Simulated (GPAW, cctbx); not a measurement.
# What do these deviations say about the bonding?

Cu5Si, R32 (no. 155), a = 4.4985 Å, b = 4.4985 Å, c = 12.4237 Å, α = 90.00°, β = 90.00°, γ = 120.00°.

```
atom  mult.       x    y       z
 Cu1      9  0.9953  2/3     1/6
 Cu2      6     1/3  2/3  0.0017
 Si1      3       0    0       0
```

The cell comes from substitution in a known structure type and wasn't matched to any measured phase.

Absolute values of the static structure factors of the conventional cell from DFT (PBE, GPAW) against free spherical atoms, in electrons:

| hkl | d (Å) | free atoms | crystal |
| --- | --- | --- | --- |
| 003 | 4.141 | 44.37 | 44.10 |
| 101 | 3.717 | 41.43 | 41.09 |
| 1 0 -2 | 3.300 | 44.41 | 44.03 |
| 104 | 2.429 | 49.21 | 48.81 |
| 110 | 2.249 | 186.21 | 184.85 |
| 1 0 -5 | 2.095 | 29.41 | 29.19 |
| 006 | 2.071 | 354.38 | 351.39 |
| 113 | 1.976 | 301.60 | 299.02 |
| 2 0 -1 | 1.924 | 45.02 | 44.72 |
| 202 | 1.859 | 28.01 | 27.82 |

**Question.** Which way does charge move, and which reflections show it best?

Project each element's phase sum on the total phase. |F| rises if density moves to atoms that scatter in phase and falls if it moves to atoms that scatter against it; the rule is for low angles, since changes of shape take over beyond. Where all elements are in phase the terms compete, and the compactness of the donor's and the acceptor's density matters too.

| hkl | Cu in phase | Si in phase | change (e) | (%) |
| --- | --- | --- | --- | --- |
| 003 | +3.0 | -3.0 | -0.26 | -0.6 |
| 101 | +2.9 | -3.0 | -0.34 | -0.8 |
| 1 0 -2 | +3.0 | -3.0 | -0.38 | -0.9 |
| 104 | +3.4 | -3.0 | -0.41 | -0.8 |
| 110 | +7.8 | +1.0 | -1.36 | -0.7 |
| 1 0 -5 | +2.6 | -3.0 | -0.23 | -0.8 |
| 006 | +15.0 | +3.0 | -2.99 | -0.8 |
| 113 | +13.0 | +2.5 | -2.58 | -0.9 |

Low-angle reflections that set elements apart and change by more than 0.05 e: 003, 101, 1 0 -2, 104 and 1 0 -5. The signs fit a gain of density on Si and a loss on Cu. The best witness is 1 0 -2, -0.9 %, where Si enters with -3.0. The real-space density agrees: Voronoi charges Cu +0.02, Si -0.11 e. The shortest bond, Cu–Si, has Δρ = +0.04 e/Å³ at its midpoint.

Run times and hardware (Cu5Si), on shared hosts:

| program | run | level | atoms | k-mesh | cutoff | hardware | wall time |
| --- | --- | --- | --- | --- | --- | --- | --- |
| GPAW | relaxation | PBE | 6 | 5×5×5 | 570 eV | 4 MPI ranks of Arm Neoverse V1 | 2.6 min |
| GPAW | SCF and density | PBE | 6 | 6×6×6 | 450 eV | 4 MPI ranks of Arm Neoverse V1 | 21 s |
| cctbx | structure factors | – | – | – | – | 1 thread of Arm Neoverse V1 | 0.35 s |

Each time is that of one step. Some steps read the files of earlier runs, which need not all be listed here.

[Outputs are excerpts: Python notices, other lines and further rows are left out; steps that failed or that the build refused (PBEsol, TPSS) are not shown.]

[Logs are printed without paths, hosts, clocks, repeated set-up lines and the standing remarks that a program may print on its own settings, such as how far it seeks lower states.]
